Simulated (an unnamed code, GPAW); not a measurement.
# carbon nanotube (4, 4); a Co atom over a ring: current against bias, fitted and tested on a withheld row

System: carbon nanotube (4, 4); a Co atom over a ring, 192 C and 1 Co in the cell. Cell as run: a = 13.424, b = 13.424, c = 29.514 Å, angles 90.0, 90.0, 90.0°, 193 atoms.

Method: GPAW LCAO, PAW setups; Landauer transmission from Green's functions with principal layers (ASE), zero bias; GPAW LCAO, PAW setups; Landauer transmission from Green's functions with principal layers (ASE), zero bias (GPAW 26.7.0). Settings shared by all rows: szp(dzp) basis, PBE, grid spacing 0.18 Å, smearing width 0.1 eV, energies (-2, 2, 0.05) eV, broadening 0.0001 eV, 1×1×3 SCF mesh, 15 k-points along the leads, period 7.37854 Å, temperature 500 K, collinear spin, repeats 2, starting moments on C and Co, summing to 4.5 μB. The geometry was built from estimated bond lengths and not relaxed, so the numbers describe this model structure. The currents use the zero-bias T(E) throughout, which holds only while the bias is small against the distance to the nearest feature. One magnetic start was tried; another order may lie lower.

Current through one cell, from the zero-bias transmission. not self-consistent under bias; the bias window is split evenly.

The table, with one value held back:

```tsv
bias (V)	current (μA)
0.1	12.9
0.2	26.2
0.5	?
1	136.6
1.5	204.8
2	275.9
```

What current should the row at bias = 0.5 V hold? Fit a suitable law to the other rows.

**Law.** With a transmission fixed at zero bias and a window split evenly, the current is odd in the bias: the first term is the conductance and the next ones follow the change of the transmission across the window. In symbols, I = c1 V + c3 V³ + c5 V⁵, with current in μA.

**Fit.** Least squares on 5 rows gives c1 = 135.54, c3 = 0.43868 and c5 = 0.039341.

```tsv
bias (V)	computed	fit	computed − fit
0.1	12.9	13.55	-0.65
0.2	26.2	27.11	-0.91
1	136.6	136.02	0.58
1.5	204.8	205.09	-0.29
2	275.9	275.85	0.05
```

In this fit the linear term is a conductance of 1.75 G₀ (G₀ = 77.48 μS).

**Prediction.** At bias = 0.5 V the law predicts 67.83 μA. The computed value is 68.1 μA, 0.27 above the prediction (0.4 % of it). The row lies between fitted rows, so this is an interpolation. The miss is smaller than the rms residual of the fit, 0.58.

Cost of the run (GPAW, transmission, PBE, LCAO, spin-polarised, CoC192, 193 atoms, k-mesh 1×1×3, basis szp(dzp), transverse mesh 1×1): 82 min of wall time on 1 thread of Arm Neoverse V1, shared host.

[Logs are printed without paths, hosts, clocks, repeated set-up lines and the standing remarks that a program may print on its own settings, such as how far it seeks lower states.]

[Hosts, paths, dates, database ids (printed as entryN), source tags and the programs' standing remarks are cut or masked in the printed files.]
